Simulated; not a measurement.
# Calculated records

## A hypothetical structure for Mn2InAg4Sn

Symmetry: Pmm2, No. 25, orthorhombic system. The conventional cell has a = 3.113 Å, b = 4.466 Å, c = 10.629 Å, α = 90.00°, β = 90.00°, γ = 90.00°. Nearest to Sn lie 7 Ag at 2.90 to 3.09 Å and 2 Sn at 3.11 Å. Nearest to In lie 7 Ag at 2.88 to 3.03 Å and 2 In at 3.11 Å. Nearest to Ag lie 5 Mn at 2.61 to 2.82 Å and 2 Ag at 2.79 Å and 2 In at 3.03 Å. Ag has 4 Ag at 2.79 to 3.11 Å and 2 Mn at 2.86 Å and 4 Sn at 2.90 Å and 1 In at 3.02 Å nearest. Nearest to Ag lie 5 Mn at 2.60 to 2.82 Å and 4 Ag at 2.79 to 3.11 Å and 2 Sn at 3.09 Å. Nearest to Ag lie 4 Ag at 2.79 to 3.11 Å and 2 Mn at 2.86 Å and 4 In at 2.88 Å and 1 Sn at 2.97 Å. Farther neighbours are not listed.

| Item | Value |
| --- | --- |
| method | DFT, PBEsol, plane-wave PAW, files of the set soft_1, scalar-relativistic, ferromagnetic start, cell and ions relaxed at zero pressure; PAW set soft_1 (and 1 further level or step) |
| program | unnamed code |
| settings of one run | cutoff 420 eV, 7×7×3 k-mesh, Fermi-Dirac occupations, smearing width 0.05 eV, collinear spin, PAW set soft 1, starting moments 0 0 0 0 0 0 4 4 μB |
| cost | 2 runs, 11 min in all on 4 threads of Arm Neoverse V1, shared host (the runs of this entry) |
| notes | The run is spin-polarised, with a total moment of 8.40 μB a cell (absolute 8.80). Bands cross the Fermi level, so it is a metal or semimetal at this level. |
| space group, relaxed | Pmm2 |
| conventional cell | a = 3.113, b = 4.466, c = 10.629 Å; α = 90.0°, β = 90.0°, γ = 90.0° |
| volume per atom | 18.47 Å³ (guess 18.96) |
| total moment | 8.40 μB in the cell of 8 atoms |

Mn2InAg4Sn relaxes to Pmm2 with a = 3.113, b = 4.466 and c = 10.629 Å. The guessed volume was 3 % too large.

[Hosts, paths, dates, database ids (printed as entryN), source tags and the programs' standing remarks are cut or masked in the printed files.]
